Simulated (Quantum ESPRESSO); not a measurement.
# Al2O3(0001), one Al layer on each face: a series in the number of units, part 4 of 13

Aim: how the results for Al2O3(0001), one Al layer on each face change with the number of units.

Quantum ESPRESSO 7.5; plane-wave DFT, PBE, GBRV ultrasoft pseudopotentials.

So far. Step 2 (Variable-cell relaxation of the reference):  The last row is no step: it is a fresh SCF in the final cell with a new plane-wave basis, -2 meV from the row before. Step 4 (Relaxation with pw.x, 2 units): The relaxation lowers the energy by 457 meV an atom.

**5. Self-consistent run, 2 units**

A run with the dipole correction and no field is the reference.

Contents of m0.f0.in:

```
&control
  prefix = 'm0.f0'
  outdir = './out'
  pseudo_dir = './pseudo'
  calculation = 'scf'
  tprnfor = .true.
  tefield = .true.
  dipfield = .true.
/
&system
  ibrav = 0
  nat = 10
  ntyp = 2
  ecutwfc = 40
  ecutrho = 200
  occupations = 'fixed'
  edir = 3
  emaxpos = 0.97
  eopreg = 0.04
  eamp = 0.0
  nbnd = 28
/
&electrons
  conv_thr = 1e-09
  mixing_beta = 0.4
  electron_maxstep = 120
  mixing_mode = 'plain'
/
ATOMIC_SPECIES
  Al  26.9815  al_pbe_v1.uspp.F.UPF
  O   15.9990  o_pbe_v1.2.uspp.F.UPF
CELL_PARAMETERS angstrom
  4.81477010500000 0.00000000000000 0.00000000000000
  -2.40738505250000 4.16971322504447 0.00000000000000
  0.00000000000000 0.00000000000000 19.91212100075239
ATOMIC_POSITIONS crystal
  Al  0.333333333300 0.666666666700 0.430008481000
  O   0.333334447600 0.316247847700 0.445458084500
  O   0.683752152300 0.017086599700 0.445458084500
  O   0.982913400300 0.666665552400 0.445458084500
  Al  0.000000000000 0.000000000000 0.499998372200
  Al  0.666666666700 0.333333333300 0.500001627800
  O   0.333332219100 0.017085485600 0.554541915500
  O   -0.017085485600 0.316246733600 0.554541915500
  O   0.683753266400 0.666667780900 0.554541915500
  Al  0.333333333300 0.666666666700 0.569991519000
K_POINTS automatic
  6 6 1 0 0 0
```

On the command line:

```bash
$ OMP_NUM_THREADS=1 mpirun -n 8 pw.x -nk 2 -in m0.f0.in > m0.f0.out
```

What it wrote:

```text
[banner, memory and clock lines left out]
Program PWSCF v.7.5 starts
[citation notice left out]

[...]
bravais-lattice index     =            0
     lattice parameter (alat)  =       9.0986  a.u.
     unit-cell volume          =    2697.7138 (a.u.)^3
     number of atoms/cell      =           10
     number of atomic types    =            2
     number of electrons       =        48.00
     number of Kohn-Sham states=           28
     kinetic-energy cutoff     =      40.0000  Ry
     charge density cutoff     =     200.0000  Ry
     scf convergence threshold =      1.0E-09
     mixing beta               =       0.4000
     number of iterations used =            8  plain     mixing
     Exchange-correlation= SLA  PW   PBE  PBE
                           (   1   4   3   4   0   0   0)

[...]
PseudoPot. # 1 for Al read from file:
     ./pseudo/al_pbe_v1.uspp.F.UPF
     Pseudo is Ultrasoft + core correction, Zval =  3.0
     Generated by new atomic code, or converted to UPF format
     Using radial grid of  893 points,  3 beta functions with:
                l(1) =   0
                l(2) =   1
                l(3) =   2
     Q(r) pseudized with  8 coefficients,  rinner =    0.900   0.900   0.900
                                                       0.900   0.900

     PseudoPot. # 2 for O  read from file:
     ./pseudo/o_pbe_v1.2.uspp.F.UPF
     Pseudo is Ultrasoft + core correction, Zval =  6.0
     Generated by new atomic code, or converted to UPF format
     Using radial grid of  737 points,  5 beta functions with:
                l(1) =   0
                l(2) =   0
                l(3) =   1
                l(4) =   1
                l(5) =   2
     Q(r) pseudized with  8 coefficients,  rinner =    0.900   0.900   0.900
                                                       0.900   0.900

     atomic species   valence    mass     pseudopotential
     Al                3.00    26.98150     Al( 1.00)
     O                 6.00    15.99900     O ( 1.00)

     No symmetry found

[...]
number of k points=    20
[...]
Dense  grid:   129007 G-vectors     FFT dimensions: (  45,  45, 180)

     Smooth grid:    92143 G-vectors     FFT dimensions: (  40,  40, 160)

     Initial potential from superposition of free atoms

     starting charge      47.9901, renormalised to      48.0000

     negative rho (up, down):  4.065E-04 0.000E+00

     Adding external electric field

     Computed dipole along edir(3) :
        Dipole                0.0000 Ry au,          0.0000 Debye
        Dipole field          0.0000 Ry au,

        Potential amp.       -0.0000 Ry
        Total length         36.1233 bohr

     Starting wfcs are   40 randomized atomic wfcs

     per-process dynamical memory:    42.4 Mb

     Self-consistent Calculation

     iteration #  1     ecut=    40.00 Ry     beta= 0.40
     Davidson diagonalization with overlap
     ethr =  1.00E-02,  avg # of iterations =  2.2

     negative rho (up, down):  4.803E-04 0.000E+00

     Adding external electric field

     Computed dipole along edir(3) :
        Dipole               -0.0001 Ry au,         -0.0003 Debye
        Dipole field         -0.0000 Ry au,

        Potential amp.        0.0000 Ry
        Total length         36.1233 bohr

     total energy              =    -220.99404589 Ry
     estimated scf accuracy    <       2.98921628 Ry

     iteration #  2     ecut=    40.00 Ry     beta= 0.40
[...]
negative rho (up, down):  5.917E-04 0.000E+00

[...]
Dipole                0.0001 Ry au,          0.0002 Debye
[...]
total energy              =    -221.63641708 Ry
     estimated scf accuracy    <       0.11854414 Ry

     iteration #  3     ecut=    40.00 Ry     beta= 0.40
[...]
negative rho (up, down):  9.215E-04 0.000E+00

[...]
Dipole               -0.0000 Ry au,         -0.0000 Debye
[...]
total energy              =    -221.63151906 Ry
     estimated scf accuracy    <       0.03904585 Ry

     iteration #  4     ecut=    40.00 Ry     beta= 0.40
[...]
negative rho (up, down):  9.656E-04 0.000E+00

[...]
Dipole                0.0000 Ry au,          0.0000 Debye
[...]
total energy              =    -221.63395313 Ry
     estimated scf accuracy    <       0.00770888 Ry

     iteration #  5     ecut=    40.00 Ry     beta= 0.40
[...]
negative rho (up, down):  9.248E-04 0.000E+00

[...]
Dipole                0.0000 Ry au,          0.0001 Debye
[...]
total energy              =    -221.63579082 Ry
     estimated scf accuracy    <       0.00134886 Ry

     iteration #  6     ecut=    40.00 Ry     beta= 0.40
[...]
negative rho (up, down):  9.361E-04 0.000E+00

[...]
Dipole                0.0000 Ry au,          0.0000 Debye
[...]
total energy              =    -221.63608731 Ry
     estimated scf accuracy    <       0.00014080 Ry

[...]
iteration #  9     ecut=    40.00 Ry     beta= 0.40
[...]
negative rho (up, down):  9.486E-04 0.000E+00

[...]
Dipole                0.0000 Ry au,          0.0000 Debye
[...]
total energy              =    -221.63610942 Ry
     estimated scf accuracy    <       0.00000006 Ry

     iteration # 10     ecut=    40.00 Ry     beta= 0.40
[...]
negative rho (up, down):  9.504E-04 0.000E+00

[...]
Dipole                0.0000 Ry au,          0.0000 Debye
[...]
total energy              =    -221.63610942 Ry
     estimated scf accuracy    <       0.00000006 Ry

     iteration # 11     ecut=    40.00 Ry     beta= 0.40
[...]
negative rho (up, down):  9.516E-04 0.000E+00

[...]
Dipole                0.0000 Ry au,          0.0000 Debye
[...]
total energy              =    -221.63610943 Ry
     estimated scf accuracy    <          2.3E-09 Ry

     iteration # 12     ecut=    40.00 Ry     beta= 0.40
[...]
negative rho (up, down):  9.534E-04 0.000E+00

[...]
Dipole                0.0000 Ry au,          0.0000 Debye
[...]
End of self-consistent calculation

          k = 0.0000 0.0000 0.0000 ( 11409 PWs)   bands (ev):

   -21.1720 -19.7469 -19.0943 -19.0943 -18.9649 -18.9649  -8.2951  -7.4492
    -7.4492  -7.2431  -6.5340  -6.5057  -6.5057  -6.2836  -5.6149  -4.3932
    -4.3932  -3.8472  -3.8264  -3.8264  -3.0761  -3.0761  -2.8128  -2.8128
     0.5435   1.4221   2.4029   3.0796

          k = 0.0000 0.1925 0.0000 ( 11506 PWs)   bands (ev):

   -21.0554 -19.6725 -19.2880 -19.2113 -18.9499 -18.9287  -8.3026  -7.8689
    -7.6594  -6.8106  -6.7579  -6.5340  -5.8887  -5.8031  -5.0844  -4.6596
    -4.5293  -4.3136  -3.8238  -3.4693  -3.3903  -3.2212  -3.0202  -2.8160
     0.8402   1.5092   2.6457   3.2597

[...]
highest occupied, lowest unoccupied level (ev):    -2.8128    0.5435

!    total energy              =    -221.63610943 Ry
     estimated scf accuracy    <          3.9E-10 Ry

     The total energy is the sum of the following terms:
     one-electron contribution =   -1675.88072273 Ry
     hartree contribution      =     855.30679123 Ry
     xc contribution           =     -62.15393010 Ry
     ewald contribution        =     661.09175217 Ry
     electric field correction =       0.00000000 Ry

     convergence has been achieved in  12 iterations

     negative rho (up, down):  9.534E-04 0.000E+00

     Forces acting on atoms (cartesian axes, Ry/au):

     atom    1 type  1   force =     0.00000000   -0.00000002    0.00000777
     atom    2 type  2   force =    -0.00000903    0.00001697   -0.00000183
     atom    3 type  2   force =    -0.00001018   -0.00001635   -0.00000184
     atom    4 type  2   force =     0.00001924   -0.00000068   -0.00000185
     atom    5 type  1   force =    -0.00000001   -0.00000001    0.00001064
     atom    6 type  1   force =     0.00000001    0.00000001   -0.00001067
     atom    7 type  2   force =     0.00000907   -0.00001703    0.00000189
     atom    8 type  2   force =     0.00001022    0.00001641    0.00000189
     atom    9 type  2   force =    -0.00001931    0.00000067    0.00000190
     atom   10 type  1   force =    -0.00000001    0.00000002   -0.00000791

     Total force =     0.000051     Total SCF correction =     0.000070
     SCF correction compared to forces is large: reduce conv_thr to get better values

[...]
```

Elapsed: 46 s, on 8 MPI ranks of Arm Neoverse N1, shared host; peak memory 0.81 GiB.

Read from the output:

```
dipole along the normal              : 0 e·Å
conduction bottom, on the run's zero : 0.5435 eV
gap by band count                    : 3.356 eV
```

**6. Potential by pp.x, 2 units**

plot_num = 11 writes the bare and Hartree potential, from which vacuum levels or, in a crystal, the mean potential are read.

Contents of m0.f0.pot.in:

```
&inputpp
  prefix = 'm0.f0'
  outdir = './out'
  filplot = 'm0.f0.pot.dat'
  plot_num = 11
/
```

On the command line:

```bash
$ OMP_NUM_THREADS=1 mpirun -n 8 pp.x -in m0.f0.pot.in > m0.f0.pot.out
```

What it wrote:

```text
[banner, memory and clock lines left out]
Program POST-PROC v.7.5 starts

          URL

     ./out/m0.f0.save/

     IMPORTANT: XC functional enforced from input :
     Exchange-correlation= PBE
                           (   1   4   3   4   0   0   0)
     Any further DFT definition will be discarded
     Please, verify this is what you really want

     negative rho (up, down):  9.534E-04 0.000E+00

     Adding external electric field

     Computed dipole along edir(3) :
        Dipole                0.0000 Ry au,          0.0000 Debye
        Dipole field          0.0000 Ry au,

        Potential amp.       -0.0000 Ry
        Total length         36.1233 bohr

     Calling punch_plot, plot_num =  11

     Adding external electric field

     Computed dipole along edir(3) :
        Dipole                0.0000 Ry au,          0.0000 Debye
        Dipole field          0.0000 Ry au,

        Potential amp.       -0.0000 Ry
        Total length         36.1233 bohr

     Writing data to file  m0.f0.pot.dat
     Message from routine chdens:
     namelist plot not found or invalid, exiting
```

Run time: 1.2 s. Hardware: 8 MPI ranks; peak memory 0.09 GiB.

Numbers from this step:

```
slope of the potential above                                          : 5.15e-6 eV/Å
upper vacuum line continued to the top atoms, over the valence top    : 5.572 eV
slope of the potential below                                          : -4.99e-6 eV/Å
lower vacuum line continued to the bottom atoms, over the valence top : 5.572 eV
vacuum level at the upper face over the valence top of the mesh       : 5.572 eV
vacuum level at the lower face over the valence top of the mesh       : 5.572 eV
```

Electrostatic potential energy of an electron, with the sawtooth; zero at the highest filled level of the SCF mesh. Table of potential energy, planar mean by z:

| z (Å) | potential energy, planar mean (eV) |
| --- | --- |
| 0 | 5.57 |
| 1 | 5.57 |
| 2 | 5.57 |
| 3 | 5.57 |
| 4 | 5.57 |
| 5 | 5.57 |
| 6 | 5.56 |
| 7 | 5.43 |
| 8 | 2.74 |
| 9 | -10.3 |
| 10 | -7.01 |
| 11 | -11.1 |
| 12 | 3.37 |
| 13 | 5.46 |
| 14 | 5.57 |
| 15 | 5.57 |
| 16 | 5.57 |
| 17 | 5.57 |
| 18 | 5.57 |
| 19 | 5.57 |

**7. Self-consistent run, 2 units: field 0.1 V/Å**

The same atoms in a field; the change of the dipole measures the screening.

m0.f1.in is the input of step 5 with these lines changed:

```diff
@@ -1,3 +1,3 @@
 &control
-  prefix = 'm0.f0'
+  prefix = 'm0.f1'
   outdir = './out'
@@ -19,3 +19,3 @@
   eopreg = 0.04
-  eamp = 0.0
+  eamp = 0.00194469
   nbnd = 28
@@ -27,2 +27,3 @@
   mixing_mode = 'plain'
+  startingpot = 'file'
 /
```

On the command line:

```bash
$ cp -r out/m0.f0.save out/m0.f1.save
$ OMP_NUM_THREADS=1 mpirun -n 8 pw.x -nk 2 -in m0.f1.in > m0.f1.out
```

What it wrote:

```text
[banner, memory and clock lines left out]
Program PWSCF v.7.5 starts
[citation notice left out]

[...]
bravais-lattice index     =            0
     lattice parameter (alat)  =       9.0986  a.u.
     unit-cell volume          =    2697.7138 (a.u.)^3
     number of atoms/cell      =           10
     number of atomic types    =            2
     number of electrons       =        48.00
     number of Kohn-Sham states=           28
     kinetic-energy cutoff     =      40.0000  Ry
     charge density cutoff     =     200.0000  Ry
     scf convergence threshold =      1.0E-09
     mixing beta               =       0.4000
     number of iterations used =            8  plain     mixing
     Exchange-correlation= SLA  PW   PBE  PBE
                           (   1   4   3   4   0   0   0)

[...]
PseudoPot. # 1 for Al read from file:
     ./pseudo/al_pbe_v1.uspp.F.UPF
     Pseudo is Ultrasoft + core correction, Zval =  3.0
     Generated by new atomic code, or converted to UPF format
     Using radial grid of  893 points,  3 beta functions with:
                l(1) =   0
                l(2) =   1
                l(3) =   2
     Q(r) pseudized with  8 coefficients,  rinner =    0.900   0.900   0.900
                                                       0.900   0.900

     PseudoPot. # 2 for O  read from file:
     ./pseudo/o_pbe_v1.2.uspp.F.UPF
     Pseudo is Ultrasoft + core correction, Zval =  6.0
     Generated by new atomic code, or converted to UPF format
     Using radial grid of  737 points,  5 beta functions with:
                l(1) =   0
                l(2) =   0
                l(3) =   1
                l(4) =   1
                l(5) =   2
     Q(r) pseudized with  8 coefficients,  rinner =    0.900   0.900   0.900
                                                       0.900   0.900

     atomic species   valence    mass     pseudopotential
     Al                3.00    26.98150     Al( 1.00)
     O                 6.00    15.99900     O ( 1.00)

     No symmetry found

[...]
number of k points=    20
[...]
Dense  grid:   129007 G-vectors     FFT dimensions: (  45,  45, 180)

     Smooth grid:    92143 G-vectors     FFT dimensions: (  40,  40, 160)

     The initial density is read from file :
     ./out/m0.f1.save/charge-density

     negative rho (up, down):  9.534E-04 0.000E+00

     Adding external electric field

     Computed dipole along edir(3) :
        Dipole                0.0000 Ry au,          0.0000 Debye
        Dipole field          0.0000 Ry au,

        E field amplitude [Ha a.u.]:  1.9447E-03
        Potential amp.        0.1405 Ry
        Total length         36.1233 bohr

     Starting wfcs are   40 randomized atomic wfcs

     per-process dynamical memory:    43.2 Mb

     Self-consistent Calculation

     iteration #  1     ecut=    40.00 Ry     beta= 0.40
     Davidson diagonalization with overlap
     c_bands:  1 eigenvalues not converged
     c_bands:  1 eigenvalues not converged
     c_bands:  1 eigenvalues not converged
     ethr =  1.00E-05,  avg # of iterations = 18.3

     negative rho (up, down):  9.520E-04 0.000E+00

     Adding external electric field

     Computed dipole along edir(3) :
        Dipole                0.1069 Ry au,          0.2717 Debye
        Dipole field          0.0005 Ry au,

        E field amplitude [Ha a.u.]:  1.9447E-03
        Potential amp.        0.1045 Ry
        Total length         36.1233 bohr

     total energy              =    -221.63578801 Ry
     estimated scf accuracy    <       0.00136920 Ry

     iteration #  2     ecut=    40.00 Ry     beta= 0.40
[...]
negative rho (up, down):  9.523E-04 0.000E+00

[...]
Dipole                0.0815 Ry au,          0.2073 Debye
[...]
E field amplitude [Ha a.u.]:  1.9447E-03
[...]
total energy              =    -221.63623375 Ry
     estimated scf accuracy    <       0.00022598 Ry

     iteration #  3     ecut=    40.00 Ry     beta= 0.40
[...]
negative rho (up, down):  9.526E-04 0.000E+00

[...]
Dipole                0.0797 Ry au,          0.2027 Debye
[...]
E field amplitude [Ha a.u.]:  1.9447E-03
[...]
total energy              =    -221.63626797 Ry
     estimated scf accuracy    <       0.00000363 Ry

     iteration #  4     ecut=    40.00 Ry     beta= 0.40
[...]
negative rho (up, down):  9.527E-04 0.000E+00

[...]
Dipole                0.0830 Ry au,          0.2109 Debye
[...]
E field amplitude [Ha a.u.]:  1.9447E-03
[...]
total energy              =    -221.63626916 Ry
     estimated scf accuracy    <       0.00000162 Ry

     iteration #  5     ecut=    40.00 Ry     beta= 0.40
[...]
negative rho (up, down):  9.529E-04 0.000E+00

[...]
Dipole                0.0823 Ry au,          0.2092 Debye
[...]
E field amplitude [Ha a.u.]:  1.9447E-03
[...]
total energy              =    -221.63626959 Ry
     estimated scf accuracy    <       0.00000109 Ry

     iteration #  6     ecut=    40.00 Ry     beta= 0.40
[...]
negative rho (up, down):  9.529E-04 0.000E+00

[...]
Dipole                0.0822 Ry au,          0.2089 Debye
[...]
E field amplitude [Ha a.u.]:  1.9447E-03
[...]
total energy              =    -221.63626976 Ry
     estimated scf accuracy    <       0.00000001 Ry

     iteration #  7     ecut=    40.00 Ry     beta= 0.40
[...]
negative rho (up, down):  9.529E-04 0.000E+00

[...]
Dipole                0.0825 Ry au,          0.2097 Debye
[...]
E field amplitude [Ha a.u.]:  1.9447E-03
[...]
total energy              =    -221.63626976 Ry
     estimated scf accuracy    <       0.00000006 Ry

     iteration #  8     ecut=    40.00 Ry     beta= 0.40
[...]
negative rho (up, down):  9.529E-04 0.000E+00

[...]
Dipole                0.0825 Ry au,          0.2096 Debye
[...]
E field amplitude [Ha a.u.]:  1.9447E-03
[...]
total energy              =    -221.63626977 Ry
     estimated scf accuracy    <          1.6E-09 Ry

     iteration #  9     ecut=    40.00 Ry     beta= 0.40
[...]
negative rho (up, down):  9.529E-04 0.000E+00

[...]
Dipole                0.0824 Ry au,          0.2094 Debye
[...]
E field amplitude [Ha a.u.]:  1.9447E-03
[...]
End of self-consistent calculation

          k = 0.0000 0.0000 0.0000 ( 11409 PWs)   bands (ev):

   -21.1571 -19.7312 -19.0831 -19.0831 -18.9455 -18.9455  -8.2801  -7.4343
    -7.4343  -7.2282  -6.5190  -6.4902  -6.4902  -6.2679  -5.5993  -4.3783
    -4.3783  -3.8318  -3.8106  -3.8106  -3.0625  -3.0625  -2.7956  -2.7956
     0.5430   1.4381   2.1800   3.2306

          k = 0.0000 0.1925 0.0000 ( 11506 PWs)   bands (ev):

   -21.0405 -19.6568 -19.2743 -19.1981 -18.9325 -18.9119  -8.2878  -7.8539
    -7.6440  -6.7955  -6.7423  -6.5191  -5.8745  -5.7866  -5.0688  -4.6451
    -4.5140  -4.2981  -3.8081  -3.4538  -3.3757  -3.2068  -3.0040  -2.7994
     0.8352   1.5348   2.4097   3.4135

[...]
highest occupied, lowest unoccupied level (ev):    -2.7956    0.5430

!    total energy              =    -221.63626977 Ry
     estimated scf accuracy    <          4.4E-10 Ry

     The total energy is the sum of the following terms:
     one-electron contribution =   -1675.87861895 Ry
     hartree contribution      =     855.30471411 Ry
     xc contribution           =     -62.15382829 Ry
     ewald contribution        =     661.09175217 Ry
     electric field correction =      -0.00028880 Ry

     convergence has been achieved in   9 iterations

     negative rho (up, down):  9.529E-04 0.000E+00

     Forces acting on atoms (cartesian axes, Ry/au):

     atom    1 type  1   force =     0.00000001   -0.00000000    0.00275647
     atom    2 type  2   force =    -0.00008824    0.00015416   -0.00179611
     atom    3 type  2   force =    -0.00008938   -0.00015350   -0.00179610
     atom    4 type  2   force =     0.00017763   -0.00000066   -0.00179611
     atom    5 type  1   force =     0.00000000    0.00000000    0.00262826
     atom    6 type  1   force =    -0.00000000   -0.00000000    0.00260696
     atom    7 type  2   force =    -0.00007510    0.00012875   -0.00179847
     atom    8 type  2   force =    -0.00007395   -0.00012941   -0.00179847
     atom    9 type  2   force =     0.00014904    0.00000066   -0.00179847
     atom   10 type  1   force =    -0.00000001   -0.00000000    0.00279203

     Total force =     0.006974     Total SCF correction =     0.000064

[...]
```

Wall time 40 s (8 MPI ranks); peak memory 0.81 GiB; 5.4 min of CPU time.

Numbers from this step:

* free energy: -3015.5151 eV
* dipole along the normal: 0.04360 e·Å
* valence top, on the run's zero: -2.796 eV
* conduction bottom, on the run's zero: 0.5430 eV
* gap by band count: 3.339 eV

(Continued in part 5 of 13.)

[Logs are printed without paths, hosts, clocks, repeated set-up lines and the standing remarks that a program may print on its own settings, such as how far it seeks lower states.]

[Hosts, paths, dates, database ids (printed as entryN), source tags and the programs' standing remarks are cut or masked in the printed files.]

[Maps of the electrostatic potential energy from the unnamed code leave out the sawtooth potential of an applied field or a dipole correction, so their vacuum need not be flat; planar profiles and work functions include it.]
